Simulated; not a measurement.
# Gap series from Au(110) / 4.0 Å vacuum / Au(110), part 2 of 2

Aim: how fast does the conductance fall with the vacuum gap, starting from Au(110) / 4.0 Å vacuum / Au(110)?

unnamed code; plane-wave DFT, PBE, PAW files; density and current solved under bias between two reservoirs (Landauer), atoms on ideal sites.

So far. Step 2 (The sweep at 4.0 Å): I/V at 0.4 V is 0.2651 G0 per cell.

### 3. The sweep at 5.5 Å, gap 5.5 A, plane to plane

The electrodes are moved to 5.5 Å; the physical settings stay.

The cell differs from the one that the last finished run ended in (c 64.140 → 65.640 Å).

Contents of input.yaml:

```yaml
crystal:
  lattice:
    - [2.8837582304, 0.0, 0.0]
    - [0.0, 4.07825, 0.0]
    - [0.0, 0.0, 65.640131686]
  atoms:
    - { symbol: Au, position: [0.0, 0.0, 0.1066420773] }
    - { symbol: Au, position: [0.5, 0.5, 0.1286085036] }
    - { symbol: Au, position: [0.0, 0.0, 0.1505749299] }
    - { symbol: Au, position: [0.5, 0.5, 0.1725413563] }
    - { symbol: Au, position: [0.0, 0.0, 0.1945077826] }
    - { symbol: Au, position: [0.5, 0.5, 0.2164742089] }
    - { symbol: Au, position: [0.0, 0.0, 0.2384406352] }
    - { symbol: Au, position: [0.5, 0.5, 0.2604070615] }
    - { symbol: Au, position: [0.0, 0.0, 0.2823734878] }
    - { symbol: Au, position: [0.5, 0.5, 0.3043399141] }
    - { symbol: Au, position: [0.0, 0.0, 0.3263063404] }
    - { symbol: Au, position: [0.5, 0.5, 0.3482727667] }
    - { symbol: Au, position: [0.0, 0.0, 0.370239193] }
    - { symbol: Au, position: [0.5, 0.5, 0.3922056193] }
    - { symbol: Au, position: [0.0, 0.0, 0.4141720456] }
    - { symbol: Au, position: [0.5, 0.5, 0.4361384719] }
    - { symbol: Au, position: [0.0, 0.0, 0.4581048982] }
    - { symbol: Au, position: [0.0, 0.0, 0.5418951018] }
    - { symbol: Au, position: [0.5, 0.5, 0.5638615281] }
    - { symbol: Au, position: [0.0, 0.0, 0.5858279544] }
    - { symbol: Au, position: [0.5, 0.5, 0.6077943807] }
    - { symbol: Au, position: [0.0, 0.0, 0.629760807] }
    - { symbol: Au, position: [0.5, 0.5, 0.6517272333] }
    - { symbol: Au, position: [0.0, 0.0, 0.6736936596] }
    - { symbol: Au, position: [0.5, 0.5, 0.6956600859] }
    - { symbol: Au, position: [0.0, 0.0, 0.7176265122] }
    - { symbol: Au, position: [0.5, 0.5, 0.7395929385] }
    - { symbol: Au, position: [0.0, 0.0, 0.7615593648] }
    - { symbol: Au, position: [0.5, 0.5, 0.7835257911] }
    - { symbol: Au, position: [0.0, 0.0, 0.8054922174] }
    - { symbol: Au, position: [0.5, 0.5, 0.8274586437] }
    - { symbol: Au, position: [0.0, 0.0, 0.8494250701] }
    - { symbol: Au, position: [0.5, 0.5, 0.8713914964] }
    - { symbol: Au, position: [0.0, 0.0, 0.8933579227] }
kpoints:
  mp_grid: { grid: [7, 5, 1] }
hamiltonian:
  xc: pbe
scf:
  occupations: { method: fermi_dirac, width: 0.1 }
  max_iter: 80
output:
  current_voltage:
    leads: [[7, 9], [24, 26]]
    bias: [0.4, 0.8]
    kmesh: [14, 10]
    de: 0.036
    electrode_ends: [16, 17]
  write_potential: true
  write_density: true
  volumetric_format: npy
```

On the command line:

```console
> dft run input.yaml --threads 4 --pin off --max-ram 15360MiB --backend cpu --events-out ev --progress --plain --runs-dir out
```

Numbers of over 12 decimals in the logs are rounded to 6 here.

What it wrote:

```text
[...]
Crystal: 34 atoms, lattice volume = 771.973 Å³
Basis set: ecut = 420 eV, 15095 PW (Γ)
Bands: 388, of which v1, the nominal top of the filled ones, is band 323 counted from 1 (322 counted from 0)
Symmetry: 8 space group operations
[...]
k-points: 12 of 35
[...]
SCF iter   1: F=—  HF=-447074.166536 eV  |F-HF|=—  |Δ(HF+E_count)|=         —  Δρ=4.36e-3  dr2=1.05e1  ethr=1.77e-3  ⟨swp⟩=5.9  Hψ=17274  notcnv=0  defer=323
[...]
SCF iter   8: F=-447073.955922 eV  HF=-447073.955922 eV  |F-HF|=5.53e-9  |Δ(HF+E_count)|=   5.88e-9  Δρ=1.30e-6  dr2=1.79e-8  ethr=1.55e-11  ⟨swp⟩=4.2  Hψ=11341  notcnv=0
SCF 1 converged in 8 iterations: F = -447073.955922 eV  dr2 = 1.79e-8
[...]
bias +0 V, iteration  1: dr2 1.67e-1 eV, mean Fermi level 14.2368 eV
bias +0 V, iteration  2: dr2 1.22e-2 eV, mean Fermi level 14.2355 eV
bias +0 V, iteration  3: dr2 4.82e-4 eV, mean Fermi level 14.2377 eV
bias +0 V, iteration  4: dr2 1.01e-5 eV, mean Fermi level 14.2376 eV
bias +0 V, iteration  5: dr2 1.35e-6 eV, mean Fermi level 14.2376 eV
bias +0 V, iteration  6: dr2 7.87e-8 eV, mean Fermi level 14.2376 eV
bias +0.4 V, iteration  1: dr2 4.17e1 eV, mean Fermi level 14.2367 eV
bias +0.4 V, iteration  2: dr2 3.77e0 eV, mean Fermi level 14.2341 eV
bias +0.4 V, iteration  3: dr2 1.99e-1 eV, mean Fermi level 14.2386 eV
bias +0.4 V, iteration  4: dr2 3.11e-3 eV, mean Fermi level 14.2380 eV
bias +0.4 V, iteration  5: dr2 1.70e-5 eV, mean Fermi level 14.2380 eV
bias +0.4 V, iteration  6: dr2 2.94e-6 eV, mean Fermi level 14.2379 eV
bias +0.4 V, iteration  7: dr2 1.54e-6 eV, mean Fermi level 14.2380 eV
bias +0.4 V, iteration  8: dr2 1.15e-7 eV, mean Fermi level 14.2380 eV
bias +0.4 V, iteration  9: dr2 7.12e-9 eV, mean Fermi level 14.2380 eV
bias +0.8 V, iteration  1: dr2 6.76e-5 eV, mean Fermi level 14.2382 eV
bias +0.8 V, iteration  2: dr2 6.39e-6 eV, mean Fermi level 14.2380 eV
bias +0.8 V, iteration  3: dr2 1.86e-6 eV, mean Fermi level 14.2380 eV
bias +0.8 V, iteration  4: dr2 1.31e-7 eV, mean Fermi level 14.2379 eV
bias +0.8 V, iteration  5: dr2 1.29e-8 eV, mean Fermi level 14.2379 eV
transmission: 144 of 1440 steps passed
transmission: 290 of 1440 steps passed
[...]
transmission: 1440 of 1440 steps passed
[...]
SCF converged after 8 iterations
Free energy (F): -447073.955922 eV
[...]
Internal energy: -447073.678919 eV  (E = F + TS)
E sigma→0 (E₀):  -447073.817421 eV
Entropy (-TS):   -0.277002 eV (-8.147 meV/atom)
Fermi energy:    14.220481 eV
[...]
--- Band table (eV; the first three rows and the last of 12) ---
  k-point 0: bands = [... 319 lower, 12.6394, 12.8337, 12.8790, 13.4751, 13.5314, 14.2103, 14.2779, 15.0675, ... 61 higher]
  k-point 1: bands = [... 319 lower, 12.5216, 12.7601, 12.7968, 13.3087, 13.3138, 13.4879, 13.5374, 13.9912, ... 61 higher]
  k-point 2: bands = [... 319 lower, 12.3839, 12.4563, 12.4608, 12.4768, 12.4768, 12.4774, 12.4774, 12.5488, ... 61 higher]
  k-point 11: bands = [... 319 lower, 15.1444, 15.5977, 15.6010, 15.7300, 15.7388, 16.2643, 16.2688, 16.3321, ... 61 higher]
--- Current–voltage curve ---
[...]
electrodes : end at 30.07 and 35.57 Å
  density    : 407 bands, filled at a thermal energy of 1.000e-1 eV; current at 300 K
[...]
At 0 V the conductance is 1.2797e-6 S, 1.0882e13 S/m².
```

Wall time 18 min (4 threads of Arm Neoverse V2, shared host); peak memory 8.2 GiB.

This step gave:

| Item | Value |
| --- | --- |
| free energy | -447073.9559 eV |
| energy at zero smearing | -447073.8174 eV |
| Fermi energy | 14.22 eV |
| conductance at 0 V | 1.09e13 S/m² |
| conductance at 0 V per cell | 0.01652 G₀ |
| current at 0.4 V | 5.08e-7 A |
| voltage drop at 0.4 V | 0.3940 V |
| current at 0.8 V | 1.02e-6 A |
| voltage drop at 0.8 V | 0.7884 V |
| I/V at the lowest positive bias, per cell | 0.01640 G₀ |

Cell area 11.761 Å². Current through one cell, I against bias:

```
bias (V)  current through one cell, I (μA)
   0.000                                 0
   0.400                             0.508
   0.800                              1.02
```

Curves for up to five of the biases; the window between the two Fermi levels is ±V/2. Table of transmission per spin, zone mean by energy, zero at the mean Fermi level; read off at these points:

```
energy (eV)     0 V   0.4 V    0.8 V
     -0.684       -       -  0.00762
     -0.648       -       -   0.0109
     -0.612       -       -   0.0116
     -0.576       -       -   0.0113
     -0.540       -       -   0.0110
     -0.504       -       -   0.0122
     -0.468       -  0.0119   0.0127
     -0.432       -  0.0130   0.0131
     -0.396       -  0.0137   0.0125
     -0.360       -  0.0140   0.0134
     -0.324       -  0.0138   0.0138
     -0.288  0.0101  0.0143   0.0137
     -0.252  0.0136  0.0149   0.0143
     -0.216  0.0148  0.0156   0.0147
     -0.180  0.0146  0.0149   0.0150
     -0.144  0.0139  0.0162   0.0149
     -0.108  0.0154  0.0167   0.0155
     -0.072  0.0160  0.0147   0.0160
     -0.036  0.0171  0.0159   0.0164
      0.000  0.0155  0.0170   0.0176
      0.036  0.0167  0.0176   0.0163
      0.072  0.0176  0.0167   0.0172
      0.108  0.0170  0.0174   0.0126
      0.144  0.0178  0.0180   0.0171
      0.180  0.0184  0.0194   0.0177
      0.216  0.0188  0.0186   0.0178
      0.252  0.0184  0.0185   0.0171
      0.288  0.0193  0.0180   0.0189
      0.324       -  0.0194   0.0196
      0.360       -  0.0201   0.0204
      0.396       -  0.0205   0.0195
      0.432       -  0.0215   0.0206
      0.468       -  0.0212   0.0215
      0.504       -       -   0.0213
      0.540       -       -   0.0223
      0.576       -       -   0.0219
      0.612       -       -   0.0228
      0.648       -       -   0.0229
      0.684       -       -   0.0240
```

Table of open channels of the leads at 0 V, zone mean by energy, zero at the Fermi level:

```
energy (eV)  channels left  channels right
     -0.288           1.29            1.29
     -0.252           1.36            1.36
     -0.216           1.36            1.36
     -0.180           1.39            1.39
     -0.144           1.39            1.39
     -0.108           1.42            1.42
     -0.072           1.42            1.42
     -0.036           1.42            1.42
      0.000           1.45            1.45
      0.036           1.42            1.42
      0.072           1.42            1.42
      0.108           1.42            1.42
      0.144           1.42            1.42
      0.180           1.44            1.44
      0.216           1.42            1.42
      0.252           1.44            1.44
      0.288           1.44            1.44
```

Hartree potential energy less that at 0 V, planar mean against z:

```
z (Å)  0.4 V (eV)  0.8 V (eV)
  0.0    -0.00328     -0.0069
  2.5      0.0863       0.172
  5.0       0.173       0.345
  7.5       0.199       0.398
 10.0       0.199       0.399
 12.5       0.199       0.398
 15.0       0.199       0.397
 17.5       0.198       0.396
 20.0       0.198       0.395
 22.5       0.198       0.397
 25.0       0.199       0.397
 27.5       0.198       0.396
 30.0       0.196       0.392
 32.5      0.0421      0.0876
 35.0      -0.191      -0.382
 37.5      -0.196      -0.393
 40.0      -0.197      -0.394
 42.5      -0.196      -0.393
 45.0      -0.195      -0.391
 47.5      -0.196      -0.392
 50.0      -0.198      -0.397
 52.5      -0.200      -0.400
 55.0      -0.199      -0.398
 57.5      -0.197      -0.395
 60.0      -0.192      -0.382
 62.5      -0.116      -0.231
 65.0     -0.0263     -0.0526
```

I/V at 0.4 V is 0.01640 G0 per cell, against 0.2651 at 4 Å.

By hand for the two widest gaps: β = ln(0.265/0.0164) / (5.5 − 4) Å = 1.86 Å⁻¹, and ħ²β²/8m = 0.9525 eV Å² × β² = 3.28 eV.

### 4. Differences of the sweep at 4.0 Å

This step: plane-wave DFT, PBE, PAW files; density and current solved under bias between two reservoirs (Landauer), differences of the sweep.

dI/dV by differences against bias:

```
bias (V)  dI/dV by differences (G0 a cell)
   0.200                             0.265
   0.600                             0.259
```

### 5. Differences of the sweep at 5.5 Å

The dI/dV by differences by bias:

| bias (V) | dI/dV by differences (G0 a cell) |
| --- | --- |
| 0.200 | 0.0164 |
| 0.600 | 0.0166 |

### 6. The decay with the gap

This step: plane-wave DFT, PBE, PAW files; density and current solved under bias between two reservoirs (Landauer), atoms on ideal sites; fit of ln against the gap.

Conductance at 0 V against gap:

```
gap (Å)  conductance at 0 V (S/m²)
  4.000                     1.8e14
  5.500                     1.1e13
```

Table of current at 0.8 V by gap:

```csv
gap (Å),current at 0.8 V (μA)
4.000,16.2
5.500,1.02
```

### 7. What came out

```
I/V at 0.4 V, gap 4 Å                         : 0.2651 G0 per cell
I/V at 0.4 V, gap 5.5 Å                       : 0.01640 G0 per cell
decay constant β between the two widest gaps  : 1.86 Å⁻¹
apparent barrier ħ²β²/8m from the widest gaps : 3.28 eV
```

What this shows: Between the two widest gaps the current (at 0.4 V) falls by a factor of 6.4 per ångström (β = 1.9 Å⁻¹), an apparent barrier of 3.3 eV. The gaps are counted from plane to plane of nuclei. An apparent barrier under the work function is expected while the two surface potentials overlap. At 0.8 V the share of the bias that falls between the cuts in the two leads rises from 84 % at 4 Å to 98.5 % at 5.5 Å. On every other k-point the current at 4 Å differs by up to 2.3 % (at 0.4 V), a sign, though no proof, that the mesh serves. Spin-orbit coupling is left out, which matters for Au.

[Logs are printed without paths, hosts, clocks, repeated set-up lines and the standing remarks that a program may print on its own settings, such as how far it seeks lower states.]

[Hosts, paths, dates, database ids (printed as entryN), source tags and the programs' standing remarks are cut or masked in the printed files.]
